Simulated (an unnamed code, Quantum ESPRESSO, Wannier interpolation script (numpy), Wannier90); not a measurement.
# Spin Hall response of 1T HfTe2 monolayer, part 2 of 3

Aim: the intrinsic spin Hall conductivity of 1T HfTe2 monolayer and its change with filling.

Quantum ESPRESSO and Wannier90; PBE, plane waves, spinors with spin–orbit coupling; Wannier interpolation.

So far. Step 4 (The state with spin–orbit coupling): The run, held to time reversal, converged; its Fermi energy lies at 1.23 eV on this program's zero.

## Step 8: Wannier90

Level of this step: PBE plane-wave DFT on spinors with spin-orbit coupling, PseudoDojo norm-conserving fully relativistic potentials; Wannier functions (Wannier90).

The subspace is chosen for smoothness across the zone with the frozen states kept; with no localisation steps the functions are the projections of the trial orbitals on that subspace.

w.win reads:

```
num_wann = 28
num_bands = 94
exclude_bands = 1-28
dis_win_max = 18.11
dis_froz_max = 4.23
dis_num_iter = 100
dis_conv_tol = 1e-7
dis_mix_ratio = 0.8
num_iter = 0
conv_tol = 1e-6
conv_window = 4
num_print_cycles = 50
guiding_centres = true
spinors = true
spn_formatted = true
write_u_matrices = true
begin projections
f=0.000000,-0.000000,0.500000:s;d
f=0.333333,0.666667,0.606739:s;p
f=0.666667,0.333333,0.393261:s;p
end projections
begin unit_cell_cart
ang
 3.97312449 -0.00000000 0.00000000
 -1.98656225 3.44082674 -0.00000000
 0.00000000 -0.00000000 16.61000000
end unit_cell_cart
begin atoms_frac
Hf 0.00000000 -0.00000000 0.50000000
Te 0.33333333 0.66666667 0.60673931
Te 0.66666667 0.33333333 0.39326069
end atoms_frac
mp_grid = 4 4 1
begin kpoints
 0.0000000000 0.0000000000 0.0000000000
 0.0000000000 0.2500000000 0.0000000000
 0.0000000000 0.5000000000 0.0000000000
 ... (the rest of the uniform mesh)
end kpoints
```

On the command line:

```console
$ OMP_NUM_THREADS=1 mpirun -n 4 wannier90.x w > wannier90.out
```

Log:

```text
[excerpt: banners, tables of k-points and intermediate centres left out]
                                    SYSTEM
                                    ------
                              Lattice Vectors (Ang)
                    a_1     3.973124  -0.000000   0.000000
                    a_2    -1.986562   3.440827  -0.000000
                    a_3     0.000000  -0.000000  16.610000
                   Unit Cell Volume:     227.07254  (Ang^3)
                        Reciprocal-Space Vectors (Ang^-1)
                    b_1     1.581422   0.913034   0.000000
                    b_2     0.000000   1.826068   0.000000
                    b_3     0.000000   0.000000   0.378277
 *----------------------------------------------------------------------------*
 |   Site       Fractional Coordinate          Cartesian Coordinate (Ang)     |
 +----------------------------------------------------------------------------+
 | hf   1   0.00000   0.00000   0.50000   |    0.00000  -0.00000   8.30500    |
 | te   1   0.33333   0.66667   0.60674   |   -0.00000   2.29388  10.07794    |
 | te   2   0.66667   0.33333   0.39326   |    1.98656   1.14694   6.53206    |
 *----------------------------------------------------------------------------*
                                ------------
                                K-POINT GRID
                                ------------
             Grid size =  4 x  4 x  1      Total points =   16
 *---------------------------------- MAIN ------------------------------------*
 |  Number of Wannier Functions               :                28             |
 |  Number of Objective Wannier Functions     :                28             |
[... cut ...]
 | Iter  Delta Spread     RMS Gradient      Spread (Ang^2)      |<-- CONV
 +--------------------------------------------------------------------+<-- CONV
 Initial State
      0     0.585E+02     0.0000000000       58.5323571554  <-- CONV
 Final State
  WF centre and spread    1  ( -0.000001,  0.000000,  8.305000 )     2.62161957
  WF centre and spread    2  (  0.000001, -0.000001,  8.304999 )     2.62161957
  WF centre and spread    3  (  0.000000, -0.000000,  8.305000 )     2.40570197
  WF centre and spread    4  ( -0.000000,  0.000000,  8.305000 )     2.40570196
  WF centre and spread    5  ( -0.000000, -0.000000,  8.305000 )     1.66008876
  WF centre and spread    6  (  0.000000,  0.000000,  8.305000 )     1.66008876
  WF centre and spread    7  (  0.000000,  0.000000,  8.305000 )     1.66008819
  WF centre and spread    8  ( -0.000000, -0.000000,  8.305000 )     1.66008819
  WF centre and spread    9  ( -0.000000,  0.000000,  8.305000 )     2.00497297
  WF centre and spread   10  (  0.000000, -0.000000,  8.305000 )     2.00497297
  WF centre and spread   11  ( -0.000000,  0.000000,  8.305000 )     2.00497180
  WF centre and spread   12  (  0.000000,  0.000000,  8.305000 )     2.00497180
  WF centre and spread   13  ( -0.000018,  2.293895, 10.063978 )     1.45720006
  WF centre and spread   14  ( -0.000018,  2.293895, 10.063978 )     1.45720021
  WF centre and spread   15  ( -0.000000,  2.293885, 10.106205 )     2.40802517
  WF centre and spread   16  ( -0.000000,  2.293885, 10.106205 )     2.40802547
  WF centre and spread   17  (  0.000019,  2.315448, 10.031389 )     2.29455768
  WF centre and spread   18  (  0.000019,  2.315448, 10.031389 )     2.29455793
  WF centre and spread   19  ( -0.000000,  2.271139, 10.031389 )     2.29458433
  WF centre and spread   20  ( -0.000000,  2.271139, 10.031389 )     2.29458512
  WF centre and spread   21  (  1.986581,  1.146932,  6.546022 )     1.45720014
  WF centre and spread   22  (  1.986581,  1.146932,  6.546022 )     1.45719999
  WF centre and spread   23  (  1.986562,  1.146942,  6.503795 )     2.40802530
  WF centre and spread   24  (  1.986563,  1.146942,  6.503795 )     2.40802499
  WF centre and spread   25  (  1.986543,  1.125378,  6.578611 )     2.29455789
  WF centre and spread   26  (  1.986543,  1.125379,  6.578611 )     2.29455764
  WF centre and spread   27  (  1.986563,  1.169688,  6.578611 )     2.29458473
  WF centre and spread   28  (  1.986563,  1.169688,  6.578611 )     2.29458394
  Sum of centres and spreads ( 15.892497, 27.526613,232.539999 )    58.53235710
         Spreads (Ang^2)       Omega I      =    44.348512271
        ================       Omega D      =     0.082189704
                               Omega OD     =    14.101655180
    Final Spread (Ang^2)       Omega Total  =    58.532357155
 Writing checkpoint file w.chk... done
 *---------------------------------------------------------------------------*
 |                               PLOTTING                                    |
 *---------------------------------------------------------------------------*
 All done: wannier90 exiting
```

Numbers from this step:

```yaml
gauge_invariant_spread: 44.35 Å²
diagonal_spread: 0.08219 Å²
off_diagonal_spread: 14.10 Å²
total_spread: 58.53 Å²
```

## Step 9: Check of the interpolation

Before any sum the model is held against the path.

w.win reads:

```
(the same file with)
geninterp = true
```

On the command line:

```console
$ OMP_NUM_THREADS=1 postw90.x w > geninterp.out
```

Log:

```text
[excerpt: banners, tables of k-points and intermediate centres left out]
                                    SYSTEM
                                    ------
                              Lattice Vectors (Ang)
                    a_1     3.973124  -0.000000   0.000000
                    a_2    -1.986562   3.440827  -0.000000
                    a_3     0.000000  -0.000000  16.610000
                   Unit Cell Volume:     227.07254  (Ang^3)
                        Reciprocal-Space Vectors (Ang^-1)
                    b_1     1.581422   0.913034   0.000000
                    b_2     0.000000   1.826068   0.000000
                    b_3     0.000000   0.000000   0.378277
 *----------------------------------------------------------------------------*
 |   Site       Fractional Coordinate          Cartesian Coordinate (Ang)     |
 +----------------------------------------------------------------------------+
 | hf   1   0.00000   0.00000   0.50000   |    0.00000  -0.00000   8.30500    |
 | te   1   0.33333   0.66667   0.60674   |   -0.00000   2.29388  10.07794    |
 | te   2   0.66667   0.33333   0.39326   |    1.98656   1.14694   6.53206    |
 *----------------------------------------------------------------------------*
 *-------------------------------- POSTW90 -----------------------------------*
 |  Number of Wannier Functions               :                28             |
 |  Number of electrons per state             :                 1             |
 |  Scissor shift applied to conduction bands :             0.000             |
 |  Number of valence bands                   :       not defined             |
 |  Fermi energy (eV)                         :             0.000             |
 |  Output verbosity (1=low, 5=high)          :                 1             |
[... cut ...]
 *----------------------------------------------------------------------------*
 *----------------------------------------------------------------------------*
 *------------------------Generic Band Interpolation--------------------------*
 |  Compute Properties at given k-points      :                 T             |
 |  Calculate band gradients                  :                 F             |
 |  Write data into a single file             :                 T             |
 *----------------------------------------------------------------------------*
 *---------------------------------- K-MESH ----------------------------------*
 +----------------------------------------------------------------------------+
 |                    Distance to Nearest-Neighbour Shells                    |
 |                    ------------------------------------                    |
 |          Shell             Distance (Ang^-1)          Multiplicity         |
 |          -----             -----------------          ------------         |
 +----------------------------------------------------------------------------+
 | The b-vectors are chosen automatically                                     |
 | The following shells are used:                       1,  2                 |
 +----------------------------------------------------------------------------+
 |                        Shell   # Nearest-Neighbours                        |
 |                        -----   --------------------                        |
 |                          1               2                                 |
 |                          2               6                                 |
 +----------------------------------------------------------------------------+
 | Completeness relation is fully satisfied [Eq. (B1), PRB 56, 12847 (1997)]  |
 +----------------------------------------------------------------------------+
 |                  b_k Vectors (Ang^-1) and Weights (Ang^2)                  |
 |                  ----------------------------------------                  |
 |            No.         b_k(x)      b_k(y)      b_k(z)        w_b           |
 |            ---        --------------------------------     --------        |
 +----------------------------------------------------------------------------+
 |                           b_k Directions (Ang^-1)                          |
 |                           -----------------------                          |
 |            No.           x           y           z                         |
 |            ---        --------------------------------                     |
 +----------------------------------------------------------------------------+
 Reading restart information from file w.chk :
 written on   at 23:37:12 ... done
 *---------------------------------------------------------------------------*
 |                      Generic Band Interpolation routines                  |
 *---------------------------------------------------------------------------*
 |                                All done.                                  |
 *---------------------------------------------------------------------------*
 *===========================================================================*
 *===========================================================================*
 All done: postw90 exiting
```

Wannier model against the run's bands. The electronic bands at the labelled points (eV, zero at the Fermi level; # counts the bands kept):

| point | #9 | #10 | #11 | #12 | #13 | #14 | #15 | #16 |
| --- | --- | --- | --- | --- | --- | --- | --- | --- |
| Γ | 0.03 | 0.03 | 0.65 | 0.65 | 0.79 | 0.79 | 0.93 | 0.93 |
| halfway | -1.28 | -1.28 | -0.73 | -0.73 | 0.39 | 0.39 | 1.93 | 1.93 |
| M | -1.99 | -1.99 | -0.99 | -0.99 | 0.01 | 0.01 | 2.31 | 2.31 |
| halfway | -2.29 | -2.29 | -1.80 | -1.80 | 0.87 | 0.87 | 2.22 | 2.22 |
| K | -2.16 | -2.16 | -2.12 | -2.12 | 1.61 | 1.61 | 1.96 | 1.96 |
| halfway | -1.73 | -1.73 | -1.01 | -1.01 | 1.02 | 1.02 | 1.49 | 1.49 |
| Γ | 0.03 | 0.03 | 0.65 | 0.65 | 0.79 | 0.79 | 0.93 | 0.93 |

The same for DFT:

| point | #9 | #10 | #11 | #12 | #13 | #14 | #15 | #16 |
| --- | --- | --- | --- | --- | --- | --- | --- | --- |
| Γ | 0.03 | 0.03 | 0.65 | 0.65 | 0.79 | 0.79 | 0.93 | 0.93 |
| M | -1.99 | -1.99 | -0.99 | -0.99 | 0.01 | 0.01 | 2.31 | 2.31 |
| K | -2.18 | -2.18 | -2.16 | -2.16 | 1.51 | 1.51 | 1.93 | 1.93 |
| Γ | 0.03 | 0.03 | 0.65 | 0.65 | 0.79 | 0.79 | 0.93 | 0.93 |

Read from the output:

| Property | Result |
| --- | --- |
| miss along the path near the Fermi energy, r.m.s. | 0.0219 eV |
| miss along the path near the Fermi energy, largest | 0.0935 eV |

(Continued in part 3 of 3.)

[Logs and program files are shortened in this print: banners, set-up blocks, solver, clock and traceback lines can be left out without a mark of their own.]

[Logs are printed without paths, hosts, clocks, repeated set-up lines and the standing remarks that a program may print on its own settings, such as how far it seeks lower states.]

[Hosts, paths, dates, database ids (printed as entryN), source tags and the programs' standing remarks are cut or masked in the printed files.]

[Where a cell is said to come from a database of computed structures, the database is the Materials Project.]

[Lattice constants of own cells that a recipe calls measured were typed without a cited source.]

[This study's Quantum ESPRESSO runs used version 7.5.]
